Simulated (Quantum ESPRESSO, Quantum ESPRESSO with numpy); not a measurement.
# Strain and the band edges of LuSb (invented, zincblende type), part 2 of 2

Wanted: volume and shear deformation potentials of LuSb (invented, zincblende type), with elastic constants from the same runs. The cell was relaxed beforehand at this level; its volume lies 29.9 % under that of the starting entry.

Quantum ESPRESSO 7.5; DFT PBEsol, scalar-relativistic, plane waves, PseudoDojo stringent norm-conserving pseudopotentials.

So far. Step 6 (Ground state of the strained cell: uniform, -1 %): The run ends at a pressure of 1.29 GPa. Step 8 (Ground state of the strained cell: along z, +1 %): The run ends at a pressure of -0.43 GPa.

## 10. Ground state of the strained cell: along z, -1 %

The opposite sign, so that central differences cancel the even orders.

The cell differs from the one that the last finished run ended in (a 4.796 → 4.748 Å, b 4.796 → 4.748 Å, α 60.2 → 59.8°, β 60.2 → 59.8°, γ 59.7 → 60.3°).

Input file scf.in:

```
&CONTROL
  calculation = 'scf'
  prefix      = 'x'
  outdir      = './tmp'
  pseudo_dir  = './pseudo'
  tprnfor     = .true.
  tstress     = .true.
/
&SYSTEM
  ibrav       = 0
  nat         = 2
  ntyp        = 2
  ecutwfc     = 100.0
  occupations = 'fixed'
  nbnd        = 26
/
&ELECTRONS
  conv_thr         = 1.0d-10
  mixing_beta      = 0.7
  electron_maxstep = 100
/
ATOMIC_SPECIES
 Lu    174.9668  Lu.upf
 Sb    121.7600  Sb.upf
CELL_PARAMETERS angstrom
     0.000000000    3.374070134    3.340329433
     3.374070134    0.000000000    3.340329433
     3.374070134    3.374070134    0.000000000
ATOMIC_POSITIONS crystal
 Lu     0.000000000   0.000000000   0.000000000
 Sb     0.250000000   0.250000000   0.250000000
K_POINTS automatic
 6 6 6 0 0 0
```

Started as:

```sh
> OMP_NUM_THREADS=1 mpirun -n 4 pw.x -nk 4 -in scf.in > scf.out
```

Log:

```text
[banner, memory and clock lines left out]
Program PWSCF v.7.5

     Message from routine setup:
     using ibrav=0 with symmetry is DISCOURAGED, use correct ibrav instead

     G-vector sticks info

     bravais-lattice index     =            0
     lattice parameter (alat)  =       8.9722  a.u.
     unit-cell volume          =     513.2443 (a.u.)^3
     number of atoms/cell      =            2
     number of atomic types    =            2
     number of electrons       =        48.00
[...]
atom    2 type  2   force =     0.00000000    0.00000000   -0.00000000

     Total force =     0.000000     Total SCF correction =     0.000000

     Computing stress (Cartesian axis) and pressure

          total   stress  (Ry/bohr**3)                   (kbar)     P=        3.97
   0.00002652  -0.00000000  -0.00000000            3.90       -0.00       -0.00
   0.00000000   0.00002652  -0.00000000            0.00        3.90       -0.00
  -0.00000000  -0.00000000   0.00002796           -0.00       -0.00        4.11

     XML data file, charge density, pseudopotentials, collected wavefunctions
[key lines of the parts left out:]
!    total energy              =    -998.48804746 Ry
convergence has been achieved in   9 iterations
```

Run time: 43 s. Hardware: 4 MPI ranks of Arm Neoverse V1, shared host; peak memory 0.3 GiB; 2.8 min of CPU time.

The run ends at a pressure of 0.40 GPa.

## 11. Strained cell: along z, -1 %

Input file bands.in:

```
&CONTROL
  verbosity = 'high'
  calculation = 'bands'
  prefix      = 'x'
  outdir      = './tmp'
  pseudo_dir  = './pseudo'
/
&SYSTEM
  nbnd = 31
  ibrav       = 0
  nat         = 2
  ntyp        = 2
  ecutwfc     = 100.0
  occupations = 'fixed'
/
&ELECTRONS
  diago_full_acc = .true.
  diago_thr_init = 1.0d-9
  conv_thr         = 1.0d-10
  mixing_beta      = 0.7
  electron_maxstep = 100
/
ATOMIC_SPECIES
 Lu    174.9668  Lu.upf
 Sb    121.7600  Sb.upf
CELL_PARAMETERS angstrom
     0.000000000    3.374070134    3.340329433
     3.374070134    0.000000000    3.340329433
     3.374070134    3.374070134    0.000000000
ATOMIC_POSITIONS crystal
 Lu     0.000000000   0.000000000   0.000000000
 Sb     0.250000000   0.250000000   0.250000000
K_POINTS crystal
 6
   0.000000000  0.500000000  0.500000000 1
   0.500000000  0.000000000  0.500000000 1
   0.500000000  0.500000000  0.000000000 1
   0.000000000  0.500000000  0.500000000 1
   0.500000000  0.000000000  0.500000000 1
   0.500000000  0.500000000  0.000000000 1
```

Started as:

```sh
> OMP_NUM_THREADS=1 mpirun -n 4 pw.x -nk 4 -in bands.in > bands.out
```

Log:

```text
[banner, memory and clock lines left out]
Program PWSCF v.7.5

     Atomic positions and unit cell read from directory:
     ./tmp/x.save/

     Message from routine setup:
     using ibrav=0 with symmetry is DISCOURAGED, use correct ibrav instead

     G-vector sticks info

     bravais-lattice index     =            0
     lattice parameter (alat)  =       8.9722  a.u.
     unit-cell volume          =     513.2443 (a.u.)^3
     number of atoms/cell      =            2
     number of atomic types    =            2
     number of electrons       =        48.00
[...]
9.6024  10.5892  12.0692  12.2118  12.2118  16.0837  16.3491

          k = 0.7036 0.0000 0.0000 (  8640 PWs)   bands (ev):

[...]
9.5848  10.6041  12.0744  12.2011  12.2165  16.0981  16.3648

     [... levels at further points cut ...]
          k = 0.0000 0.0000 0.7107 (  8712 PWs)   bands (ev):

[...]
-18.4943 -18.4720 -18.3061 -18.2164 -18.2164   0.8551   3.7260   3.7260
     3.7362   3.7364   3.7367   3.7367   3.7424   5.8312   8.1238   8.1238
     9.6024  10.5892  12.0692  12.2118  12.2118  16.0837  16.3491

     XML data file, pseudopotentials, collected wavefunctions
```

The job ended after 4.5 s (4 MPI ranks; peak memory 0.3 GiB).

From the highest filled level of the list; bands 1 to 24 are filled. Levels at the listed points:

| k1 | k2 | k3 | band 22 (eV) | band 23 (eV) | band 24 (eV) | band 25 (eV) | band 26 (eV) | band 27 (eV) |
| --- | --- | --- | --- | --- | --- | --- | --- | --- |
| 0 | 0.5 | 0.5 | -2.374 | -0.0122 | 0 | 1.414 | 2.434 | 3.904 |
| 0.5 | 0 | 0.5 | -2.374 | -0.0122 | 0 | 1.414 | 2.434 | 3.904 |
| 0.5 | 0.5 | 0 | -2.339 | -0.0467 | -0.0467 | 1.432 | 2.419 | 3.899 |
| 0 | 0.5 | 0.5 | -2.374 | -0.0122 | 0 | 1.414 | 2.434 | 3.904 |
| 0.5 | 0 | 0.5 | -2.374 | -0.0122 | 0 | 1.414 | 2.434 | 3.904 |
| 0.5 | 0.5 | 0 | -2.339 | -0.0467 | -0.0467 | 1.432 | 2.419 | 3.899 |

## 12. Ground state of the strained cell: shear along [111], +1 %

A shear along [111] gives the trigonal potential and C44. The ions follow it, since the sublattices can shift against each other.

The cell differs from the one that the last finished run ended in (a 4.748 → 4.820 Å, b 4.748 → 4.820 Å, c 4.772 → 4.820 Å, α 59.8 → 58.7°, β 59.8 → 58.7°, γ 60.3 → 58.7°).

Input file relax.in:

```
&CONTROL
  calculation   = 'relax'
  prefix        = 'x'
  outdir        = './tmp'
  pseudo_dir    = './pseudo'
  tprnfor       = .true.
  tstress       = .true.
  forc_conv_thr = 1.5d-04
  etot_conv_thr = 1.0d-06
  nstep         = 40
/
&SYSTEM
  ibrav       = 0
  nat         = 2
  ntyp        = 2
  ecutwfc     = 100.0
  occupations = 'fixed'
  nbnd        = 26
/
&ELECTRONS
  conv_thr         = 1.0d-10
  mixing_beta      = 0.7
  electron_maxstep = 100
/
&IONS
/
ATOMIC_SPECIES
 Lu    174.9668  Lu.upf
 Sb    121.7600  Sb.upf
CELL_PARAMETERS angstrom
     0.067481403    3.407810835    3.407810835
     3.407810835    0.067481403    3.407810835
     3.407810835    3.407810835    0.067481403
ATOMIC_POSITIONS crystal
 Lu     0.000000000   0.000000000   0.000000000
 Sb     0.250000000   0.250000000   0.250000000
K_POINTS automatic
 6 6 6 0 0 0
```

Started as:

```sh
> OMP_NUM_THREADS=1 mpirun -n 4 pw.x -nk 4 -in relax.in > relax.out
```

Log:

```text
[banner, memory and clock lines left out]
Program PWSCF v.7.5

     Message from routine setup:
     using ibrav=0 with symmetry is DISCOURAGED, use correct ibrav instead

     G-vector sticks info

     bravais-lattice index     =            0
     lattice parameter (alat)  =       9.1082  a.u.
     unit-cell volume          =     518.2741 (a.u.)^3
     number of atoms/cell      =            2
     number of atomic types    =            2
     number of electrons       =        48.00
[...]
Gradient error          =      1.8E-06 Ry/Bohr

     bfgs converged in   6 scf cycles and   5 bfgs steps
     (criteria: energy <  1.0E-06 Ry, force <  1.5E-04 Ry/Bohr)

     End of BFGS Geometry Optimization

     Final energy             =    -998.4879884873 Ry

     File ./tmp/x.bfgs deleted, as requested
Begin final coordinates

ATOMIC_POSITIONS (crystal)
Lu               0.0021542275        0.0021542275        0.0021542275
Sb               0.2478457725        0.2478457725        0.2478457725
End final coordinates

     XML data file, charge density, pseudopotentials, collected wavefunctions
[key lines of the parts left out:]
!    total energy              =    -998.48798849 Ry
convergence has been achieved in   6 iterations
```

Wall time 3.6 min (4 MPI ranks); peak memory 0.3 GiB.

The relaxation ends 3.8 meV an atom lower, with a largest force of 7.9e-5 eV/Å.

## 13. Strained cell: shear along [111], +1 %

bands.in, as its differences from that of step 11:

```diff
@@ -2,6 +2,6 @@
   verbosity = 'high'
-  calculation = 'bands'
-  prefix      = 'x'
-  outdir      = './tmp'
-  pseudo_dir  = './pseudo'
+  calculation   = 'bands'
+  prefix        = 'x'
+  outdir        = './tmp'
+  pseudo_dir    = './pseudo'
 /
@@ -26,8 +26,8 @@
 CELL_PARAMETERS angstrom
-     0.000000000    3.374070134    3.340329433
-     3.374070134    0.000000000    3.340329433
-     3.374070134    3.374070134    0.000000000
+     0.067481403    3.407810835    3.407810835
+     3.407810835    0.067481403    3.407810835
+     3.407810835    3.407810835    0.067481403
 ATOMIC_POSITIONS crystal
- Lu     0.000000000   0.000000000   0.000000000
- Sb     0.250000000   0.250000000   0.250000000
+ Lu     0.002154228   0.002154228   0.002154228
+ Sb     0.247845772   0.247845772   0.247845772
 K_POINTS crystal
```

Started as:

```sh
> OMP_NUM_THREADS=1 mpirun -n 4 pw.x -nk 4 -in bands.in > bands.out
```

Log:

```text
[banner, memory and clock lines left out]
Program PWSCF v.7.5

     Atomic positions and unit cell read from directory:
     ./tmp/x.save/

     Message from routine setup:
     using ibrav=0 with symmetry is DISCOURAGED, use correct ibrav instead

     G-vector sticks info

     bravais-lattice index     =            0
     lattice parameter (alat)  =       9.1082  a.u.
     unit-cell volume          =     518.2741 (a.u.)^3
     number of atoms/cell      =            2
     number of atomic types    =            2
     number of electrons       =        48.00
[...]
9.4843  10.4705  11.9307  12.0558  12.1001  15.8718  16.1837

          k = 0.7144-0.0071-0.0071 (  8732 PWs)   bands (ev):

[...]
9.4843  10.4705  11.9307  12.0558  12.1001  15.8718  16.1837

     [... levels at further points cut ...]
          k =-0.0071-0.0071 0.7144 (  8732 PWs)   bands (ev):

[...]
-18.6090 -18.5875 -18.4452 -18.3576 -18.3571   0.7442   3.5777   3.5792
     3.5857   3.5877   3.5893   3.5899   3.5958   5.7113   7.9601   8.0990
     9.4843  10.4705  11.9307  12.0558  12.1001  15.8718  16.1837

     XML data file, pseudopotentials, collected wavefunctions
```

It took 4.4 s on 4 MPI ranks; peak memory 0.3 GiB.

From the highest filled level of the list; bands 1 to 24 are filled. Levels at the listed points:

```
 k1   k2   k3  band 22 (eV)  band 23 (eV)  band 24 (eV)  band 25 (eV)  band 26 (eV)  band 27 (eV)
  0  0.5  0.5        -2.388       -0.1389             0         1.385         2.372         3.832
0.5    0  0.5        -2.388       -0.1389             0         1.385         2.372         3.832
0.5  0.5    0        -2.388       -0.1389             0         1.385         2.372         3.832
  0  0.5  0.5        -2.388       -0.1389             0         1.385         2.372         3.832
0.5    0  0.5        -2.388       -0.1389             0         1.385         2.372         3.832
0.5  0.5    0        -2.388       -0.1389             0         1.385         2.372         3.832
```

## 14. Ground state of the strained cell: shear along [111], -1 %

The same strain reversed: the difference of the two runs gives the linear term.

The cell differs from the one that the last finished run ended in (a 4.820 → 4.724 Å, b 4.820 → 4.724 Å, c 4.820 → 4.724 Å, α 58.7 → 61.3°, β 58.7 → 61.3°, γ 58.7 → 61.3°).

relax.in, as its differences from that of step 12:

```diff
@@ -30,5 +30,5 @@
 CELL_PARAMETERS angstrom
-     0.067481403    3.407810835    3.407810835
-     3.407810835    0.067481403    3.407810835
-     3.407810835    3.407810835    0.067481403
+    -0.067481403    3.340329433    3.340329433
+     3.340329433   -0.067481403    3.340329433
+     3.340329433    3.340329433   -0.067481403
 ATOMIC_POSITIONS crystal
```

Started as:

```sh
> OMP_NUM_THREADS=1 mpirun -n 4 pw.x -nk 4 -in relax.in > relax.out
```

Log:

```text
[banner, memory and clock lines left out]
Program PWSCF v.7.5

     Message from routine setup:
     using ibrav=0 with symmetry is DISCOURAGED, use correct ibrav instead

     G-vector sticks info

     bravais-lattice index     =            0
     lattice parameter (alat)  =       8.9279  a.u.
     unit-cell volume          =     518.2720 (a.u.)^3
     number of atoms/cell      =            2
     number of atomic types    =            2
     number of electrons       =        48.00
[...]
Gradient error          =      1.6E-06 Ry/Bohr

     bfgs converged in   6 scf cycles and   5 bfgs steps
     (criteria: energy <  1.0E-06 Ry, force <  1.5E-04 Ry/Bohr)

     End of BFGS Geometry Optimization

     Final energy             =    -998.4880119820 Ry

     File ./tmp/x.bfgs deleted, as requested
Begin final coordinates

ATOMIC_POSITIONS (crystal)
Lu              -0.0023786832       -0.0023786832       -0.0023786832
Sb               0.2523786832        0.2523786832        0.2523786832
End final coordinates

     XML data file, charge density, pseudopotentials, collected wavefunctions
[key lines of the parts left out:]
!    total energy              =    -998.48801198 Ry
convergence has been achieved in   5 iterations
```

Run time: 3.4 min. Hardware: 4 MPI ranks; peak memory 0.3 GiB.

The relaxation ends 4.4 meV an atom lower, with a largest force of 7.0e-5 eV/Å.

## 15. Strained cell: shear along [111], -1 %

bands.in, as its differences from that of step 13:

```diff
@@ -26,8 +26,8 @@
 CELL_PARAMETERS angstrom
-     0.067481403    3.407810835    3.407810835
-     3.407810835    0.067481403    3.407810835
-     3.407810835    3.407810835    0.067481403
+    -0.067481403    3.340329433    3.340329433
+     3.340329433   -0.067481403    3.340329433
+     3.340329433    3.340329433   -0.067481403
 ATOMIC_POSITIONS crystal
- Lu     0.002154228   0.002154228   0.002154228
- Sb     0.247845772   0.247845772   0.247845772
+ Lu    -0.002378683  -0.002378683  -0.002378683
+ Sb     0.252378683   0.252378683   0.252378683
 K_POINTS crystal
```

Started as:

```sh
> OMP_NUM_THREADS=1 mpirun -n 4 pw.x -nk 4 -in bands.in > bands.out
```

Log:

```text
[banner, memory and clock lines left out]
Program PWSCF v.7.5

     Atomic positions and unit cell read from directory:
     ./tmp/x.save/

     Message from routine setup:
     using ibrav=0 with symmetry is DISCOURAGED, use correct ibrav instead

     G-vector sticks info

     bravais-lattice index     =            0
     lattice parameter (alat)  =       8.9279  a.u.
     unit-cell volume          =     518.2720 (a.u.)^3
     number of atoms/cell      =            2
     number of atomic types    =            2
     number of electrons       =        48.00
[...]
9.4847  10.4721  11.9269  12.0663  12.0933  15.8684  16.1868

          k = 0.7002 0.0071 0.0071 (  8746 PWs)   bands (ev):

[...]
9.4847  10.4721  11.9269  12.0663  12.0933  15.8684  16.1868

     [... levels at further points cut ...]
          k = 0.0071 0.0071 0.7002 (  8746 PWs)   bands (ev):

[...]
-18.6090 -18.5875 -18.4453 -18.3581 -18.3567   0.7443   3.5777   3.5791
     3.5860   3.5871   3.5885   3.5906   3.5957   5.7115   7.9628   8.0955
     9.4847  10.4721  11.9269  12.0663  12.0933  15.8684  16.1868

     XML data file, pseudopotentials, collected wavefunctions
```

The job ended after 4.6 s (4 MPI ranks; peak memory 0.3 GiB).

From the highest filled level of the list; bands 1 to 24 are filled. Levels at the listed points:

```
 k1   k2   k3  band 22 (eV)  band 23 (eV)  band 24 (eV)  band 25 (eV)  band 26 (eV)  band 27 (eV)
  0  0.5  0.5        -2.384       -0.1327             0         1.389         2.377         3.831
0.5    0  0.5        -2.384       -0.1327             0         1.389         2.377         3.831
0.5  0.5    0        -2.384       -0.1327             0         1.389         2.377         3.831
  0  0.5  0.5        -2.384       -0.1327             0         1.389         2.377         3.831
0.5    0  0.5        -2.384       -0.1327             0         1.389         2.377         3.831
0.5  0.5    0        -2.384       -0.1327             0         1.389         2.377         3.831
```

## 16. Deformation potentials

Levels of different cells share no zero. Differences between bands need none; single edges are taken against the potential at the nuclei and a deep semicore band.

This step: DFT PBEsol, scalar-relativistic, plane waves, PseudoDojo stringent norm-conserving pseudopotentials (Quantum ESPRESSO with numpy post-processing).

Numbers from this step:

| Quantity | Value |
| --- | --- |
| bulk modulus | 41.2 GPa |
| conduction volume potential | 1.208 eV, from the deepest semicore band |
| valence volume potential | -0.175 eV, from the deepest semicore band |
| C11 | 43.5 GPa |
| C12 | 40 GPa |
| C44 | 6 GPa |
| Ξu of the X valleys | -1.726 eV, Herring-Vogt Xi_u of that conduction valley |
| effective acoustic potentials | 2.03 eV, electrons, as the scattering model takes them: the volume part, with a shear part where a uniaxial potential or b and d were obtained; below cubic symmetry the r.m.s. over the strain directions that were run, each counted once |
| volume deformation potential of the gap | 1.383 eV, dE_gap/dlnV |
| pressure coefficient of the gap | -33.6 meV/GPa |

Central differences at +-0.01; hydro per unit volume strain; trig: xy = yz = xz; mean over a degenerate set; potential at the nuclei: smooth potential under a Gaussian of 0.2 Å, mean over atoms; neither reference gives absolute potentials. Deformation, by row:

```csv
strain,band,point,kx (Å⁻¹),ky (Å⁻¹),kz (Å⁻¹),"dE/d(strain), from the electrostatic potential at the nuclei (eV)",the same from the deepest semicore band (eV),lowest branch less the mean (eV),highest branch less the mean (eV)
hydro,conduction,X,-0.931,0,0,2.652,1.208,-,-
hydro,valence,X,-0.931,0,0,1.269,-0.175,0,0
zz,conduction,X,-0.931,0,0,3.23,1.784,-,-
zz,conduction,X,0,0,-0.931,1.504,0.058,-,-
zz,valence,X,-0.931,0,0,-0.069,-1.515,-0.61,0.61
zz,valence,X,0,0,-0.931,3.961,2.515,0,0
trig,conduction,X,-0.931,0,0,-0.02,-0.017,-,-
trig,valence,X,-0.931,0,0,0.02,0.023,-6.788,6.788
```

One per cent more volume, by uniform scaling, moves the gap of 1.45 eV by +14 meV.

## 17. What came out

* bulk modulus: 41.2 GPa
* conduction volume potential: 1.208 eV, from the deepest semicore band
* valence volume potential: -0.175 eV, from the deepest semicore band
* C11: 43.5 GPa
* C12: 40 GPa
* C44: 6 GPa
* Ξu of the X valleys: -1.726 eV, Herring-Vogt Xi_u of that conduction valley
* effective acoustic potentials: 2.03 eV, electrons, as the scattering model takes them: the volume part, with a shear part where a uniaxial potential or b and d were obtained; below cubic symmetry the r.m.s. over the strain directions that were run, each counted once
* volume deformation potential of the gap: 1.383 eV, dE_gap/dlnV
* pressure coefficient of the gap: -33.6 meV/GPa

**Reading.** The gap changes by 1.38 eV per unit of uniform volume strain, and by -34 meV per GPa of hydrostatic pressure. Uniform shrinking of the cell narrows the gap. A stretch along a cube axis splits the equivalent conduction valleys, which repopulates them and changes the conductivity mass. Differences between bands need no reference. Shifts of a single edge depend on the reference, and neither one used here is absolute. Spin–orbit coupling is left out, which can shift and split bands of the heavier elements. The structure was built on a prototype and is not known to exist; its stability against other structures was not tested.

[Launcher and loader lines and one remark on files are left out of these logs.]

[Logs are printed without paths, hosts, clocks, repeated set-up lines and the standing remarks that a program may print on its own settings, such as how far it seeks lower states.]

[Hosts, paths, dates, database ids (printed as entryN), source tags and the programs' standing remarks are cut or masked in the printed files.]
